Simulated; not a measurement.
# Na_Ba in BaO (Fm-3m), charge −1, part 2 of 2

One charge state (−1) of a substitutional impurity in BaO (Fm-3m), run in a cell of 64 host atoms with 1 Ba taken out and 1 Na put in.

Plane-wave PAW DFT, PBE; relaxation and single points of a defect supercell at fixed charge in a uniform background.

So far: Starting point; Geometry, PBE.

**3. Levels and charges at this geometry**

Level of this step: plane-wave PAW DFT, PBE; single point of a charged defect supercell on the structure relaxed with PBE; PAW set soft_1.

Defect states can disperse in a cell of this size, so the energy is taken again at a 2×2×2 shifted mesh, on the relaxed structure. This run also reports how far each state near the gap is spread.

The sampling is now a 2×2×2 shifted mesh.

qm1.point/input.yaml reads:

```yaml
crystal:
  checkpoint: "../qm1.relax_smeared.run"
  host: checkpoint
total_charge: -1
basis:
  ecutwfc: 420
  xc_grid: 2
hamiltonian:
  xc: pbe
  pseudopotentials: { kind: paw, paw: { folder: soft_1 } }
kpoints:
  mp_grid: { grid: [2, 2, 2], shift: [0.5, 0.5, 0.5] }
scf:
  occupations: { method: fermi_dirac, width: 0.01 }
  max_iter: 80
output:
  forces: true
  eigenvalues: true
  charged_corrections:
    epsilon: 4.18
    static_epsilon: 127.9
    defect_position: [0.5, 0.5, 0.5]
  eigenstates: { localisation: true }
  populations: true
  band_densities: [{ bands: [v1, v1] }, { bands: [c1, c1] }]
  write_density: true
  write_potential: true
  volumetric_format: npy
  elf: true
checkpoint:
  read: "../qm1.relax_smeared.run"
  write: "../qm1.point.run"
  compress: false
  write_wavefunctions: false
  write_every: 100000
```

On the command line:

```console
dft run input.yaml --threads 4 --pin off --max-ram 7536MiB --backend cpu --events-out ev --progress --plain --runs-dir out
```

Numbers of over 12 decimals in the logs are rounded to 6 here.

The program printed:

```text
[...]
crystal.checkpoint: the structure is that of <dir>, a `relax` run, at its step 10: its result, under pbe at a charge of -1 e; 64 atoms read, 0 with a starting moment; crystal.structure_sha256 for this input is
[...]
Crystal: 64 atoms, lattice volume = 1384.726 Å³
Basis set: ecut = 420 eV, 27081 PW (Γ), exchange–correlation on 150×150×150 points (8 copies of the dense FFT grid, shifted against one another)
Bands: 320, of which v1, the nominal top of the filled ones, is band 256 counted from 1 (255 counted from 0)
Symmetry: 1 space group operations
[...]
k-points: 4 of 8 (time reversal used)
[...]
Stability of the state it starts from, as read at its close in the unpolarized treatment: not read negative (Ritz values of 1 − χ₀K, real part plus size of imaginary part, from 1.0 to 1.5, by its mixing steps under no symmetry)
[...]
iter 1 solved again at ethr=1.59e-5 eV; its pass at ethr=3.10e-3 eV (dr2=8.16e-2 eV) is discarded
[...]
SCF iter   7: F=-204155.257647 eV  HF=-204155.257647 eV  |F-HF|=1.02e-9  |Δ(HF+E_count)|=   2.88e-7  Δρ=1.75e-6  dr2=4.37e-8  ethr=1.95e-11  ⟨swp⟩=18.8  Hψ=10094  notcnv=0
SCF 1 converged in 7 iterations: F = -204155.257647 eV  dr2 = 4.37e-8
[...]
SCF converged after 7 iterations
Free energy (F): -204155.257647 eV
[...]
Internal energy: -204155.257647 eV  (E = F + TS)
E sigma→0 (E₀):  -204155.257647 eV
Fermi energy:    9.440191 eV
[...]
--- Forces (eV/Å), atoms counted from 1 ---
  atom   1  Ba    -0.13807154    -0.13800509    -0.13724711
  atom   2  Ba    -0.14262487    -0.14250111    -0.14332545
  [... 9 atoms left out ...]
  atom  12  Ba    -0.13902993    -0.13876710    -0.12395634
  [... 6 atoms left out ...]
  atom  19  Ba    -0.13865728    -0.12533471    -0.13897273
  [... 11 atoms left out ...]
  atom  31  O      0.14870121     0.06609060     0.06598819
  [... 2 atoms left out ...]
  atom  34  Ba    -0.12469395    -0.13873318    -0.13947686
  [... 11 atoms left out ...]
  atom  46  O      0.06615964     0.14868614     0.06630423
  [... 6 atoms left out ...]
  atom  53  O      0.06605615     0.06643770     0.14818147
  [... 3 atoms left out ...]
  atom  57  Na    -0.01054087    -0.00996862    -0.01031149
  [... 3 atoms left out ...]
  atom  61  O      0.08842135     0.08876402     0.07963686
  atom  62  O      0.08836483     0.07860328     0.08852383
  atom  63  O      0.07831764     0.08828431     0.08821071
  [... 1 atom left out ...]
  max |Σ_I F_I| component: 4.54e-5 eV/Å
--- Charged-cell corrections in eV (Makov–Payne, q = -1.000 e, ε = 4.180 of the electrons, 127.900 with the ions) ---
[...]
E_corr1          = +0.438459  (monopole, q²α_M/2εL)
  F Makov-Payne    = n/a  (the rows are of the electrons' constant alone; dft place-levels tells what screens the charge)
[...]
--- Band table (eV) ---
[...]
[... further k-points left out ...]
--- Löwdin populations: 64 sites ---
  site symbol       q [e]
     0     Ba      8.2910
     1     Ba      8.2897
  [... 9 atoms left out ...]
    11     Ba      8.2836
  [... 6 atoms left out ...]
    18     Ba      8.2836
  [... 11 atoms left out ...]
    30      O      7.3399
  [... 2 atoms left out ...]
    33     Ba      8.2836
  [... 11 atoms left out ...]
    45      O      7.3399
  [... 6 atoms left out ...]
    52      O      7.3399
  [... 3 atoms left out ...]
    56     Na      8.3981
  [... 3 atoms left out ...]
    60      O      7.3291
    61      O      7.3291
    62      O      7.3291
  [... 1 atom left out ...]
  spilling = 0.023070 (of n_electrons = 512.000000)
--- Band densities, each state counted as filled ---
  window                                       electrons  max residual (eV)  cut levels
  bands: [v1, v1]                               2.000000             3.4e-9           1
  bands: [c1, c1]                               2.000000             2.4e-4           0
```

It took 3.2 min on 4 threads of Arm Neoverse V1, shared host; peak memory 5.7 GiB; 13 min of CPU time.

Under PBE at a 2×2×2 shifted mesh the largest force component on this structure is 0.17 eV/Å, so it isn't at rest in these settings.

From eigenstates.tsv, first k-point; energies on the run's zero. The participation number counts the atoms that a state is spread over, of 64; bands count from 0.

```tsv
spin	band	energy (eV)	occupation	participation	largest share on	share
both	250	7.744	2.00	21.9	O61	0.09
both	251	7.782	2.00	18.4	O63	0.15
both	252	7.782	2.00	18.3	O61	0.16
both	253	7.872	2.00	37.2	O64	0.05
both	254	7.885	2.00	37.3	O63	0.05
both	255	7.885	2.00	37.3	O62	0.05
both	256	11.064	0.00	59.1	Ba2	0.02
both	257	11.090	0.00	58.6	Ba26	0.02
both	258	11.090	0.00	58.6	Ba43	0.02
both	259	11.406	0.00	58.4	Ba52	0.02
both	260	11.442	0.00	57.0	Ba28	0.03
```

Under PBE at the first k-point of a 2×2×2 shifted mesh, the highest filled state is spread over 37 of 64 atoms, and the lowest empty one, 3.18 eV above it, is spread over 59 of 64 atoms.

Valence electrons by atom (Löwdin), nearest atoms first, with the excess over far atoms of the same element, which can also hold differences between inequivalent host sites (the log counts sites from 0):

```tsv
atom	distance from the centre (Å)	electrons	excess
Na57	0.47	8.398	-
O61	2.72	7.329	-0.010
O62	2.72	7.329	-0.010
O63	2.72	7.329	-0.010
O31	2.99	7.340	0.000
O46	2.99	7.340	0.000
O53	3.00	7.340	0.000
Ba12	3.71	8.284	-0.006
```

Smooth density of the highest filled band in the ac plane at fractional y = 0.500, through the centre, with atoms of Ba and O and Na within 0.45 Å of it.

Ten steps, logarithmic in the rise over the least value, from '0' (0.00 × 1e-2 Å⁻³) to '9' (9.41 × 1e-2 Å⁻³), each cell a mean:
```
1220147875210111221036997410010
1110124542100001110024664210000
0000011110000000000012221000000
2210000000000011221000110000012
6531002211001245643102321100235
9742012201102589974113311201479
7531012112203689753102223302489
4210000012102454221000122101355
1000000000001121100000010000122
1000000111000000000001233210001
2100012442100000000012576410022
0110135774200000000013798410121
2220147753100000000125996310011
1210124421000000000124664200001
0000001000000000000012221000000
2100000000000011110000110000012
5320001100000123321002221000135
7520001000100247641001111100258
6310000011101367531000122100368
4200000000001355310000122100245
1000000000000111100000000000011
1000000011000000000001222100001
2110012343100122110002465310022
0110135675210121121014798520121
```
Columns run along a (11.1 Å), rows up along c (11.1 Å). Atoms in or near the plane, at fractional coordinates: Ba at (0.01, 0.01), Ba at (0.26, 0.26), O at (0.99, 0.24), O at (0.24, 0.99), Ba at (0.00, 0.51), Ba at (0.26, 0.75), O at (0.99, 0.74), O at (0.23, 0.49), Ba at (0.51, 0.00), Ba at (0.75, 0.26), O at (0.49, 0.23), O at (0.74, 0.99), Na at (0.52, 0.52), Ba at (0.75, 0.75) and more.

Smooth density of the lowest empty band in the ac plane at fractional y = 0.500, through the centre, with atoms of Ba and O and Na within 0.45 Å of it.

Ten steps, logarithmic in the rise over the least value, from '_' (0.01 × 1e-3 Å⁻³) to '@' (5.15 × 1e-3 Å⁻³), each cell a mean:
```
##****++--++%%@@@@##----++##%%##******====##@@@@%%++::==##%%%%
++++****==::--++++==--++**%%%%**==**##++==::--====--==**##%%%%
::==****++++==----==++****##**----++****++==--::--++********++
==++++********==--**##****++--::--==++******++--**####**++--::
##**++++++**##****####**==--++**++====++**##**++**####++--==##
@@**--::::==++**##**++--::==##@@##--..::--++**##****==::--**@@
@@##==----==********++==----++@@@@**----==++********++--::++@@
##**++++++****++++**##**==----****++++++****++==**##**++----##
++++******++++::--++**++==--..::--====++++++==..==******++==--
==++++++++==::..--++++++==--..____::--==++++--..--++++********
**++==========****++==----::....::....--==++**++--====++******
##**++----++%%@@%%++--::..____====..__..==##@@%%##++::::--++**
******++--++%%@@##==..________....______::++##%%%%==::++##%%%%
==++****==::==++++----::::::..__..::::--------====--++**##%%##
::++****++==------==++====::..__::--====++++--::==++********==
==++++********====******==--....--==++++****++==**####**++--::
##**++++++************++==----==++++++++**********##**++--==##
@@**--::::::++####**++==--++##%%%%**==----++**##**++--::==##@@
@@##==--==++**********==::++%%@@%%++..::==**********++----**@@
%%**++++******++--****++==::++##**==--++****++--**##**++----##
==++++******++--::++****++==------==++++**++==..==****++++====
++==++****++==::::==++********++--==++****++--..==++**********
****++++++****++++++++++++******++++++++****++==++++++++++****
####**++==**@@@@@@##++----==**##****++==++%%@@@@%%**==::--**##
```
Columns run along a (11.1 Å), rows up along c (11.1 Å). Atoms in or near the plane, at fractional coordinates: Ba at (0.01, 0.01), Ba at (0.26, 0.26), O at (0.99, 0.24), O at (0.24, 0.99), Ba at (0.00, 0.51), Ba at (0.26, 0.75), O at (0.99, 0.74), O at (0.23, 0.49), Ba at (0.51, 0.00), Ba at (0.75, 0.26), O at (0.49, 0.23), O at (0.74, 0.99), Na at (0.52, 0.52), Ba at (0.75, 0.75) and more.

ELF in the ac plane at fractional y = 0.500, through the centre, with atoms of Ba and O and Na within 0.45 Å of it. It is the smooth field of the valence electrons, not physical close to the nuclei.

Ten even steps from '_' (0.00) to '@' (0.85), each cell a mean:
```
--**@@++::##@@**##@@**..==@@%%----%%%%--==@@%%**@@%%--..##@@**
@@@@%%--..**%%%%%%##==..::**@@@@@@@@**..--##%%%%%%**::__--%%@@
==--::____::::--::::..____..--====--..__..::::::::..______..--
--::..____::==**####++..__::------::..__..==**####**::__..----
@@%%++....##@@%%**%%@@==..**%%@@%%##--..++@@%%**##@@**..==%%@@
##@@##::::@@@@::__::@@++::##%%**%%@@++..##@@--__..%%##::**@@##
##@@##::::%%@@++::++@@++::##@@**%%@@++..**@@**--++@@**::**@@##
%%##==..__++%%@@@@@@%%--..**%%@@%%##--__--##@@@@@@%%==..==##%%
::::..______::--====::____--==----::..____..--==--::____..::::
%%##++::__::==----::..________..::..____..----==--::____--**##
++%%@@==..##@@@@%%##==::____--******--__==%%@@@@%%##::::##@@##
__--@@++::%%%%**%%@@##--____==**++**--__**@@##**%%%%--::%%%%..
--##@@==::%%%%##%%@@##--____..==++==....**@@%%##@@%%--::##@@++
@@@@##::::**%%%%##++--..______________..==**##%%##++::..==%%@@
==--..____..::::::::..______....________....::::::..______::--
--::..____--**%%%%@@##--__::++**++--____--**%%%%%%##--__..----
@@%%++..::%%@@**==**@@**..==%%@@%%**::..##@@##==**@@**..==%%@@
##@@##::::@@@@::__::@@**::##@@##%%%%==..##@@::__..%%##::**@@##
##@@##::..##@@##++##@@==--%%%%++%%@@++..**@@##++##@@++::**@@##
%%##==..__--##@@@@@@##::::##%%%%%%##==..::##@@@@@@##::..++%%%%
::::..______..::----..__..::------::..____..::----..____..::::
%%%%**::__..------::..__..--++**##**--____::------..____::++##
++##@@**..++%%@@%%##--__--%%@@**##@@%%::::##%%@@%%**....##@@##
__::%%**::##@@##%%@@++..++@@**____**%%----@@%%##@@%%--::%%@@::
```
Columns run along a (11.1 Å), rows up along c (11.1 Å). Atoms in or near the plane, at fractional coordinates: Ba at (0.01, 0.01), Ba at (0.26, 0.26), O at (0.99, 0.24), O at (0.24, 0.99), Ba at (0.00, 0.51), Ba at (0.26, 0.75), O at (0.99, 0.74), O at (0.23, 0.49), Ba at (0.51, 0.00), Ba at (0.75, 0.26), O at (0.49, 0.23), O at (0.74, 0.99), Na at (0.52, 0.52), Ba at (0.75, 0.75) and more.

**4. What came out**

| Property | Result |
| --- | --- |
| charge | −1 |
| total moment | none, the run has no spin polarisation |
| energy gained in the first finished relaxation of this state as set up | 1.28 eV, from the randomly displaced start |
| largest displacement from the ideal sites | 0.47 Å |
| neighbours of Na57 | O 2.49, O 2.49, O 2.49, O 3.30, O 3.30, O 3.30 Å |
| move of Na57 off its site | 0.47 Å |
| highest filled state at the first k-point | spread over 37 of 64 atoms |
| lowest empty state at the first k-point | 3.18 eV above it, spread over 59 of 64 atoms |

In words: At charge −1 the cell relaxes by 1.28 eV from its start (a figure that depends in part on that start) in its first finished relaxation; after the last one (PBE) atoms stand up to 0.47 Å from the ideal sites; at the first k-point the highest filled state is spread over 37 of 64 atoms and the lowest empty one lies 3.18 eV above it. The energy fell by 1.282 eV from the randomly displaced start; against the sites as typed, Na57 ends farthest off, by 0.47 Å, once the mean shift is taken out. Limits: the static dielectric constant is over ten times the electronic one, which points to a soft mode and may be far too large; PBE makes the gap too small and tends to spread out bound carriers; spin–orbit coupling, which can matter with heavy atoms, is left out; force components of up to 0.17 eV/Å remain in a run at the final settings.

[Logs are printed without paths, hosts, clocks, repeated set-up lines and the standing remarks that a program may print on its own settings, such as how far it seeks lower states.]

[Hosts, paths, dates, database ids (printed as entryN), source tags and the programs' standing remarks are cut or masked in the printed files.]

[A defect's name tells the site on which it was built; relaxed atoms can leave that site.]

[For some hosts the program warned that the k-mesh of the response run may be too coarse for force constants and the static dielectric constant; such warnings are not shown here.]
